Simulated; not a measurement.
# Be2ZnSe3 (Be on 67 % of the Zn sites, one arrangement): spectral function in the small cell's zone, part 3 of 3

How much of the parent's band structure survives the second element in Be2ZnSe3 (Be on 67 % of the Zn sites, one arrangement)?

DFT, PBE, plane-wave PAW, default files, scalar-relativistic.

So far: Set-up; Relaxing the atoms; Effective bands.

The structure was built from a prototype and need not be the compound's stable phase.

### Step 3. Effective bands (continued)

Shapes are the site's partial DOS without matrix elements, which overweights lines from ligand s bands. Intensity against emission energy less the core level's binding energy, zero at the valence-band maximum; read off at these points; values in % of the unpolarised maximum:

```
emission energy less the core level's binding energy (eV)  Se K-beta valence  Se K-beta valence, E along x  Se K-beta valence, E along y  Se K-beta valence, E along z  Se L3-N1  Zn L-alpha
                                                   -15.50               2.03                          2.03                          2.03                          2.02      10.0       0.354
                                                   -15.00               2.26                          2.26                          2.26                          2.25      14.7       0.406
                                                   -14.50               2.54                          2.55                          2.55                          2.53      23.2       0.478
                                                   -14.00               2.89                          2.90                          2.90                          2.87      38.6       0.588
                                                   -13.50               3.27                          3.28                          3.28                          3.25      62.5       0.767
                                                   -13.00               3.64                          3.66                          3.66                          3.62      89.6        1.03
                                                   -12.50               3.96                          3.98                          3.98                          3.94      98.5        1.24
                                                   -12.00               4.26                          4.27                          4.27                          4.24      71.6        1.21
                                                   -11.50               4.62                          4.63                          4.63                          4.60      40.8        1.20
                                                   -11.00               5.12                          5.13                          5.13                          5.11      23.7        1.34
                                                   -10.50               5.81                          5.81                          5.81                          5.80      15.0        1.63
                                                   -10.00               6.72                          6.73                          6.73                          6.71      10.3        2.07
                                                    -9.50               7.95                          7.95                          7.95                          7.94      7.53        2.76
                                                    -9.00               9.61                          9.61                          9.61                          9.59      5.77        3.89
                                                    -8.50               11.9                          11.9                          11.9                          11.9      4.63        5.89
                                                    -8.00               15.2                          15.2                          15.2                          15.1      3.89        9.92
                                                    -7.50               19.9                          19.9                          19.9                          19.8      3.50        19.7
                                                    -7.00               26.4                          26.4                          26.4                          26.3      3.51        48.9
                                                    -6.50               34.5                          34.6                          34.6                          34.3      3.88        97.9
                                                    -6.00               44.0                          44.1                          44.1                          43.9      3.96        63.5
                                                    -5.50               54.9                          54.9                          54.9                          54.8      4.46        26.1
                                                    -5.00               64.9                          64.8                          64.8                          65.1      5.47        14.3
                                                    -4.50               72.6                          72.4                          72.4                          73.1      5.81        8.96
                                                    -4.00               80.1                          79.8                          79.8                          80.8      5.44        6.28
                                                    -3.50               88.5                          88.0                          88.0                          89.4      4.87        4.92
                                                    -3.00               95.6                          95.2                          95.2                          96.5      4.18        3.91
                                                    -2.50               99.6                          99.2                          99.2                           100      3.46        3.27
                                                    -2.34              100.0                          99.6                          99.6                           101      3.29        3.16
                                                    -2.00               99.0                          98.6                          98.6                          99.6      2.97        3.02
                                                    -1.50               92.5                          92.4                          92.4                          92.6      2.45        2.78
                                                    -1.00               80.1                          80.3                          80.3                          79.6      1.77        2.35
                                                    -0.50               63.6                          63.9                          63.9                          62.8      1.25        1.74
                                                     0.00               46.6                          47.0                          47.0                          46.0     0.923        1.08
                                                     0.50               33.1                          33.3                          33.3                          32.6     0.739       0.750
                                                     1.00               23.8                          24.0                          24.0                          23.5     0.629       0.596
```

Table of broadened DOS, unweighted empty DOS by E, zero at the valence-band maximum; read off at these points:

```
E (eV)  broadened DOS, unweighted empty DOS (states/eV/cell)
 -0.94                                                     0
 -0.74                                                     0
 -0.54                                                     0
 -0.34                                                     0
 -0.14                                                     0
 -0.04                                                     0
  0.06                                                     0
  0.26                                                     0
  0.46                                                     0
  0.76                                                     0
  0.96                                                     0
  1.16                                                     0
  1.36                                                     0
  1.56                                                     0
  1.76                                                1.5e-4
  1.96                                               0.00270
  2.16                                                0.0229
  2.36                                                0.0933
  2.56                                                 0.214
  2.76                                                 0.453
  2.96                                                  1.05
  3.16                                                  1.92
  3.36                                                  2.91
  3.66                                                  4.88
  3.86                                                  5.87
  4.06                                                  6.53
  4.26                                                  6.96
  4.46                                                  6.78
  4.66                                                  6.55
  4.86                                                  6.77
  5.06                                                  6.98
```

Recipe: projected DOS times atomic cross section and asymmetry factor (unpolarised light, 54.7° from the beam), occupied states only, Fermi edge at 20 K, a Lorentzian width of 0.05 eV growing by 0.05 eV per eV of binding energy, and a resolution of 0.35 eV. Curves are cut 10 eV under the photon energy, above any shell that the free atom's threshold puts out of reach, or at the lower edge of the window: 11.2 eV at 21.2 eV, 15.8 eV at 100 eV, 15.8 eV at 1486.7 eV, 15.8 eV at 2150 eV and 15.8 eV at 5414.7 eV. A star in tables and legends marks shells that hold the states left over by the projection (2.5 % of the filled ones), a stand-in for orbitals that the files don't project on. Matrix elements of the solid and inelastic losses aren't modelled, nor non-dipole terms, which matter above 3 keV.

How the area divides among the shells (%):

```
shell  21.2 eV  100 eV  1486.7 eV  2150 eV  5414.7 eV
Se 4s      0.0     4.1       21.1     27.9       47.7
Se 4p     87.1     4.9       38.5     43.0       41.3
Zn 4s      0.0     0.2        1.1      1.4        2.3
Zn 3d     10.7    90.0       39.0     27.4        8.6
```

States with weight above 0.08 nearest the zero at Γ of the zone, within the window kept, -6.6 to 6.3 eV (levels that the program groups as degenerate share a row):

```
E (eV)  weight, total
 -6.24           0.13
 -0.07           0.85
 -0.05           0.86
  0.00           0.85
  3.28           0.85
  3.84           0.12
  4.97           0.69
  5.01           0.74
  5.24           0.87
  6.08           0.11
```

States with weight above 0.08 nearest the zero at X of the zone, within the window kept, -6.6 to 6.3 eV (levels that the program groups as degenerate share a row):

```
E (eV)  weight, total
 -6.28           0.25
 -5.14           0.79
 -3.55           0.09
 -2.86           0.60
 -2.85           0.58
 -2.29           0.10
 -2.28           0.29
 -1.86           0.18
  2.57           0.91
  3.54           0.83
```

States with weight above 0.08 nearest the zero at U of the zone, within the window kept, -6.6 to 6.3 eV (levels that the program groups as degenerate share a row):

```
E (eV)  weight, total
 -6.24           0.23
 -5.00           0.56
 -4.78           0.36
 -4.05           0.81
 -3.06           0.15
 -2.25           0.66
 -1.11           0.08
  3.44           0.62
  3.64           0.16
  3.85           0.14
```

States with weight above 0.08 nearest the zero at K of the zone, within the window kept, -6.6 to 6.3 eV (levels that the program groups as degenerate share a row):

```
E (eV)  weight, total
 -6.29           0.16
 -5.20           0.14
 -4.92           0.75
 -4.03           0.81
 -2.54           0.42
 -2.38           0.22
 -1.79           0.16
 -1.69           0.09
  3.52           0.70
  3.89           0.16
```

The largest force component on a free atom is 0.037 eV/Å, a little over the usual target of 0.03 eV/Å.

### Step 4. Results

| Item | Value |
| --- | --- |
| least gap of the main run, on its meshes and path | 2.57 eV |
| valence top among the solved points | 0.00 eV, weight 0.85 at (0.00, 0.00, 0.00) of the small cell's zone |
| conduction bottom among the solved points | 2.57 eV, weight 0.91 at (0.50, 0.50, 0.00) of the small cell's zone |
| weight of the stored levels near the edges (6 eV each way at most) held by levels of under half a state | 47 %, in 21.0 levels a point |
| strongest listed peak within 13 eV of the zero, at 1486.7 eV | 6.4 eV binding, mostly Zn 3d |
| strongest listed peak within 13 eV of the zero, at 21.2 eV | 2.0 eV binding, mostly Se 4p |
| Zn 3d centre of the filled part | -6.27 eV (10.0 states an atom) |

**Reading.** In Be2ZnSe3 (Be on 67 % of the Zn sites, one arrangement), 24 % of the unfolded weight of the stored levels near the edges (6 eV each way at most) lies in levels of weight 0.8 or more, which follow one band of the small cell, and 47 % in levels under 0.5 (counting the strongest levels, 40 or so a point); close or degenerate levels can share a band's weight without a visible splitting, and the cell has a gap of 2.57 eV. At 21.2 eV the valence spectrum has its highest listed peaks within 10.8 eV at 2.0 eV (Se 4p), 5.0 eV (Se 4p) and 6.5 eV (Zn 3d). At 1486.7 eV the valence spectrum has its highest listed peaks within 13 eV at 6.4 eV (Zn 3d) and 12.6 eV (Se 4s). The shell named is the one with most of the intensity, cross sections included, not always the one with most states there. In the main run, from 1486.7 eV towards hard X-rays the Se 4s share grows by 27 points, as its cross section falls more slowly with photon energy than those of the shells it gains on. Semilocal functionals put filled localised shells such as Zn 3d too near the top of the filled states. The spectra rest on a 4×4×4 mesh, so closely spaced maxima can be ripples of the mesh. Semilocal Kohn–Sham gaps are too small. Point labels of the unfolded spectra are those of the small cell's ideal zone; band tables of other cells use their own zones, and a strained cell shifts the points a little. One cell of 12 atoms and one direction of each star were sampled; over many such cells the split levels would merge into broadened bands.

Wall times of the underlying runs (PBE, Be2ZnSe3, 12 atoms, k-mesh 4×4×4, cutoff 420 eV), all on 4 threads of Arm Neoverse V2, shared host:

| run | wall time |
| --- | --- |
| relaxation of atoms | 22 s |
| SCF, states at listed k-points, fields at the nuclei and DOS | 33 s |

[Logs are printed without paths, hosts, clocks, repeated set-up lines and the standing remarks that a program may print on its own settings, such as how far it seeks lower states.]

[Hosts, paths, dates, database ids (printed as entryN), source tags and the programs' standing remarks are cut or masked in the printed files.]

[Maps of the electrostatic potential energy from the program leave out the sawtooth potential of an applied field or a dipole correction, so their vacuum need not be flat; work functions include it.]
